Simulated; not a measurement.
# H-capped Sn nanowire along [110] (24 atoms) in motion, part 2 of 2

Wanted: a short trajectory of H-capped Sn nanowire along [110] (24 atoms) with its pair distributions.

Kohn-Sham DFT, PBE, PAW (set soft_2), plane waves.

The cell: 8 Sn and 16 H. The Brillouin zone is sampled at Γ only, in a cell whose periodic width is 18 Å.

So far. Step 2 (Dynamics started at 300 K): Over the second half of 88 fs the temperature averages 208 K with swings of 34 K r.m.s. The conserved energy stays within 0.079 meV/atom, peak to peak. From first frame to last H has the largest mean square displacement, 0.16 Å² at the end; the farthest move is 0.73 Å. The mean temperature of 208 K lies well off the 300 K of the input, so the thermostat hasn't yet brought the run to equilibrium. The run spans 0.09 ps, too short for its means to be equilibrium values.

## Step 4: Single point at the last frame

The last frame is solved once more, with the analyses that the dynamics left out.

The input, input.yaml:

```yaml
crystal:
  lattice:
    - [13.59679, 0.0, 0.0]
    - [0.0, 12.79242, 0.0]
    - [0.0, 0.0, 18.35366]
  atoms:
    - { symbol: Sn, position: [0.43931, 0.49481, 0.00386] }
    - { symbol: Sn, position: [0.56361, 0.48704, 0.12382] }
    - { symbol: Sn, position: [0.4463, 0.50348, 0.2493] }
    - { symbol: Sn, position: [0.56492, 0.48461, 0.37585] }
    [... 14 atom lines left out ...]
    - { symbol: H, position: [0.65366, 0.44535, 0.62432] }
    - { symbol: H, position: [0.61124, 0.64094, 0.62739] }
    - { symbol: H, position: [0.35584, 0.60802, 0.75157] }
    - { symbol: H, position: [0.36411, 0.40319, 0.74304] }
    - { symbol: H, position: [0.61752, 0.60961, 0.87975] }
    - { symbol: H, position: [0.62626, 0.39716, 0.88992] }
kpoints:
  mp_grid: { grid: [1, 1, 1] }
hamiltonian:
  xc: pbe
scf:
  occupations: { method: fermi_dirac, width: 0.025 }
output:
  forces: true
  populations: true
  dos:
    method: { smearing: { sigma: 0.08 } }
    de: 0.1
    projected:
      site_lists:
        H: [H]
        Sn: [Sn]
        wire: [0, 1, 2, 3, 4, 5, 6, 7]
        hydrogen: [8, 9, 10, 11, 12, 13, 14, 15, 16, 17, 18, 19, 20, 21, 22, 23]
  eigenvalues: true
  write_density: true
  write_potential: true
  volumetric_format: npy
```

The run is started by

```console
> dft run input.yaml --threads 4 --pin off --max-ram 8192MiB --backend cpu --events-out ev --progress --plain --runs-dir out
```

Numbers of over 12 decimals in the logs are rounded to 6 here.

Output:

```text
[...]
Crystal: 24 atoms, lattice volume = 3192.359 Å³
Basis set: ecut = 420 eV, 62507 PW (Γ), exchange–correlation on 192×180×250 points (8 copies of the dense FFT grid, shifted against one another)
Bands: 88, of which v1, the nominal top of the filled ones, is band 64 counted from 1 (63 counted from 0)
Symmetry: 1 space group operations
[...]
k-points: 1
[...]
SCF iter   1: F=—  HF=-48440.706062 eV  |F-HF|=—  |Δ(HF+E_count)|=         —  Δρ=7.56e-4  dr2=4.12e-2  ethr=1.77e-3  ⟨swp⟩=8.0  Hψ=432  notcnv=0  defer=15
[...]
SCF iter   7: F=-48440.718560 eV  HF=-48440.718560 eV  |F-HF|=1.74e-7  |Δ(HF+E_count)|=   5.86e-8  Δρ=9.07e-7  dr2=3.14e-8  ethr=7.81e-11  ⟨swp⟩=28.0  Hψ=932  notcnv=0
SCF 1 converged in 7 iterations: F = -48440.718560 eV  dr2 = 3.14e-8
[...]
WARN: The output density's exchange-correlation potential varies sharply where the density is thin. Do not read a vacuum level from v_tot or v_xc, or from such a field of the output density. On a cell that repeats whose density bears no net charge and no dipole along the vacuum's axis use v_es (v_loc + v_h of the components); [...]
SCF converged after 7 iterations
Free energy (F): -48440.718560 eV
[...]
Internal energy: -48440.718560 eV  (E = F + TS)
E sigma→0 (E₀):  -48440.718560 eV
Fermi energy:    -2.955563 eV
[...]
--- Forces (eV/Å), atoms counted from 1 ---
  atom   1  Sn     1.10703742     0.70769429    -0.19610459
  atom   2  Sn     0.63548415    -0.07615495     0.16181460
  atom   3  Sn     0.60843097     0.08087254    -0.06807273
  atom   4  Sn    -0.00339122    -0.08488401     0.16356434
  atom   5  Sn     1.38600751     0.42456950    -0.15323091
  atom   6  Sn    -0.34688020     0.95111426    -0.42126530
  atom   7  Sn    -0.11150007    -0.29470096     0.52632307
  atom   8  Sn    -1.24770970     0.41664396    -0.20796754
  atom   9  H     -0.89607047    -1.06864271     0.04565737
  atom  10  H     -0.44755997     0.31586210    -0.00203002
  atom  11  H     -0.31862234    -0.27544614     0.08039858
  atom  12  H     -0.17420130     0.33432961    -0.06946423
  atom  13  H     -0.12381386     0.15356428     0.11759630
  atom  14  H     -0.13867487    -0.14231988     0.08199842
[...]
atom  23  H      0.45701563     0.55774144     0.06378178
  atom  24  H      0.67154116    -0.82700834    -0.06093355
  max |Σ_I F_I| component: 1.99e-5 eV/Å
--- Band table (eV) ---
[...]
--- Löwdin populations: 24 sites ---
  site symbol       q [e]
     0     Sn     13.6977
     1     Sn     13.7371
     2     Sn     13.7065
[...]
23      H      1.0888
  spilling = 0.006275 (of n_electrons = 128.000000)
```

Wall time 8 s (4 threads of Arm Neoverse V2, shared host); peak memory 1.7 GiB; 29 s of CPU time.

The program notes that the exchange-correlation potential is rough where the density is thin.

Numbers from this run:

- free energy: -48440.7186 eV
- free energy per atom: -2018.3633 eV/atom
- SCF cycles: 7
- r.m.s. force component: 0.478 eV/Å
- longest force: 1.458 eV/Å
- Fermi energy: -2.956 eV
- gap (highest filled to lowest empty level): 2.359 eV
- spilling of the projection: 0.006275

Length of the force by element:

```csv
element,coordination,atoms,mean length of the force (eV/Å),spread,least,most
H,all,16,0.608,0.390,0.180,1.40
Sn,all,8,0.911,0.426,0.184,1.46
```

Löwdin charges by element (they lack the spilled electrons, 0.033 e an atom on average):

```csv
element,coordination,atoms,mean charge (e),spread,least,most
H,all,16,-0.0955,0.0064,-0.108,-0.0873
Sn,all,8,0.291,0.0143,0.263,0.312
```

By region:

```csv
region,atoms,mean length of the force (eV/Å)
wire,8,0.911
hydrogen,16,0.608
```

States in the cell by windows of 1 eV, zero at the Fermi level; the larger projections on atomic orbitals stand beside the total:

```csv
from (eV),to (eV),total,wire,Sn p,H s,hydrogen,Sn s
-10,-9,6.0,4.6,0.4,1.3,1.3,4.2
-9,-8,4.0,2.9,0.5,1.1,1.1,2.4
-8,-7,5.9,3.7,0.9,2.2,2.2,2.8
-7,-6,0.1,0.0,0.0,0.0,0.0,0.0
-6,-5,0.0,0.0,0.0,0.0,0.0,0.0
-5,-4,7.0,3.1,3.1,3.7,3.7,0.0
-4,-3,13.5,6.6,6.4,6.7,6.7,0.1
-3,-2,9.5,7.0,6.6,2.3,2.3,0.4
-2,-1,2.0,2.0,2.0,0.0,0.0,0.0
-1,1,0.0,0.0,0.0,0.0,0.0,0.0
1,2,2.0,1.9,1.1,0.1,0.1,0.8
2,3,13.0,8.0,5.6,3.2,3.2,2.4
3,4,19.3,7.7,6.4,4.5,4.5,1.3
```

The curve was stored every 0.100 eV, coarse against its broadening of 0.08 eV, so these counts are rough.

Between -22 and -10 eV lie 80 more states.

The levels nearest the highest filled one (over half full), pooled over k-points and spins:

```csv
level less the highest filled one (eV),occupation
-1.81,2
-1.72,2
-1.56,2
-1.51,2
-1.29,2
0,2
2.36,0
3.43,0
3.62,0
3.79,0
3.84,0
3.95,0
```

Valence density in the ca plane at fractional y = 0.495, with atoms of Sn within 0.2 Å of it. It is the smooth field of the valence electrons, not physical close to the nuclei.

Ten steps, logarithmic in the rise over the least value, from '0' (0 e/Å³) to '9' (12 e/Å³), each cell a mean:
```
00000000000000000000000000000000000000000000
00000000000000000000000000000000000000000000
00000000000000000000000000000000000000000000
00000000000000000000000000000000000000000000
00000000000000000000000000000000000000000000
00000000000000000000000000000000000000000000
00000000000000000000000000000000000000000000
00001110000000011100000000121100000000000000
00012332100000123321000001233210000012221000
00136874210001368752100012566310000125764200
11247985221112479952111123798521111237996311
33335653334432346532233323566433333235774323
87422222358963222223578632222235886322332347
98421111258973110112599732111126996311111258
65210000135542100001366421000013564210000135
21100000011210000000122110000001221000000011
00000000000000000000000000000000000000000000
00000000000000000000000000000000000000000000
00000000000000000000000000000000000000000000
00000000000000000000000000000000000000000000
00000000000000000000000000000000000000000000
00000000000000000000000000000000000000000000
00000000000000000000000000000000000000000000
00000000000000000000000000000000000000000000
```
Columns run along c (18.4 Å), rows up along a (13.6 Å). Atoms in or near the plane, at fractional coordinates: Sn at (0.00, 0.44), Sn at (0.12, 0.56), Sn at (0.25, 0.45), Sn at (0.38, 0.56), Sn at (0.50, 0.44), Sn at (0.75, 0.44), Sn at (0.88, 0.55).

Electrostatic potential energy in the ca plane at fractional y = 0.495, with atoms of Sn within 0.2 Å of it. With pseudopotentials it is smooth inside the atoms' cores, unlike the true potential.

Values in eV, 13 rows by 16 columns, each cell a mean:
```
  1   1   1   1   1   1   1   1   1   1   1   1   1   1   1   1
  1   1   1   1   1   1   1   1   1   1   1   1   1   1   1   1
  1   1   1   1   1   1   1   1   1   1   1   1   1   1   1   1
  1   1   1   1   1   1   1   1   1   1   1   1   1   1   1   1
  0  -7  -8   0   0  -7  -9  -1   0  -5  -6   0   0  -5  -7   0
 -2 -10  -9  -4  -3 -11  -9  -4  -2 -12 -11  -3  -2 -11  -9  -4
-12 -10 -10 -11 -12 -10 -11 -11 -12 -10 -11 -12 -12 -11 -12 -11
-10  -4  -2 -12 -11  -3  -2 -11 -11  -3  -2 -12 -11  -3  -2 -11
 -5   0   0  -3  -3   0   0  -4  -5   0   0  -3  -4   0   0  -4
  1   1   1   1   1   1   1   1   1   1   1   1   1   1   1   1
  1   1   1   1   1   1   1   1   1   1   1   1   1   1   1   1
  1   1   1   1   1   1   1   1   1   1   1   1   1   1   1   1
  1   1   1   1   1   1   1   1   1   1   1   1   1   1   1   1
```
Columns run along c (18.4 Å; values clipped at the 3rd and 97th percentile), rows up along a (13.6 Å). Atoms in or near the plane, at fractional coordinates: Sn at (0.00, 0.44), Sn at (0.12, 0.56), Sn at (0.25, 0.45), Sn at (0.38, 0.56), Sn at (0.50, 0.44), Sn at (0.75, 0.44), Sn at (0.88, 0.55).

Mean Löwdin charges: H -0.10, Sn +0.29 e (they miss 0.63 % of the electrons, so they add up to more than the cell's charge). Charges this small depend on the projection, at times even in sign. The largest share in the top eV of filled states is Sn p (99 % of the projected weight), and in the lowest eV of empty states Sn p (54 % of the projected weight).

Local excerpt of 13 atoms (numbers count through the whole input) about Sn5, which bears the longest force; x, y, z are measured from there.

```csv
atom,x,y,z,distance (Å),Löwdin charge (e),Fx,Fy,Fz (eV/Å)
Sn5,0.00,0.00,0.00,0.00,0.30,1.39,0.42,-0.15
H17,-0.93,-1.29,0.42,1.65,-0.09,-0.82,-0.86,0.04
H18,-0.81,1.48,0.09,1.68,-0.09,-0.45,0.38,-0.16
Sn6,1.57,0.23,2.30,2.79,0.28,-0.35,0.95,-0.42
Sn4,1.71,-0.22,-2.28,2.85,0.30,0.00,-0.08,0.16
H20,2.33,1.78,2.34,3.75,-0.11,-0.09,0.16,-0.01
H16,2.96,1.01,-2.09,3.76,-0.09,-0.38,-0.32,-0.11
H19,2.91,-0.72,2.28,3.77,-0.10,0.85,-0.92,0.12
H15,2.52,-1.79,-2.26,3.83,-0.09,-0.23,0.41,0.02
Sn7,0.02,0.09,4.54,4.54,0.29,-0.11,-0.29,0.53
Sn3,0.09,0.02,-4.60,4.60,0.29,0.61,0.08,-0.07
H22,-1.03,-1.26,4.46,4.75,-0.11,-0.03,-0.27,0.00
H14,-1.10,-1.20,-4.64,4.92,-0.09,-0.14,-0.14,0.08
```

## Step 5: Summary of results

```
mean temperature, second half                                : 208.4 K
temperature swing, second half                               : 34.13 K
slope of the conserved energy against time, by least squares : 0.1147 meV/atom/ps
free energy per atom                                         : -2018.3633 eV/atom
r.m.s. force component                                       : 0.478 eV/Å
gap (highest filled to lowest empty level)             : 2.359 eV
wall time of the 2 DFT runs                                  : 8.2 min
```

What this shows: Over the second half of 88 fs the temperature averages 208 K with swings of 34 K r.m.s. The conserved energy stays within 0.079 meV/atom, peak to peak. The mean temperature of 208 K lies well off the 300 K of the input, so the thermostat hasn't yet brought the run to equilibrium. The run spans 0.09 ps, too short for its means to be equilibrium values. Between filled and empty levels lie 2.36 eV at Γ alone; the mesh holds the band edges only if they fold onto it, so the gap at this level can be narrower or closed, and states at the surface or the caps may set it.

[Logs are printed without paths, hosts, clocks, repeated set-up lines and the standing remarks that a program may print on its own settings, such as how far it seeks lower states.]

[Hosts, paths, dates, database ids (printed as entryN), source tags and the programs' standing remarks are cut or masked in the printed files.]
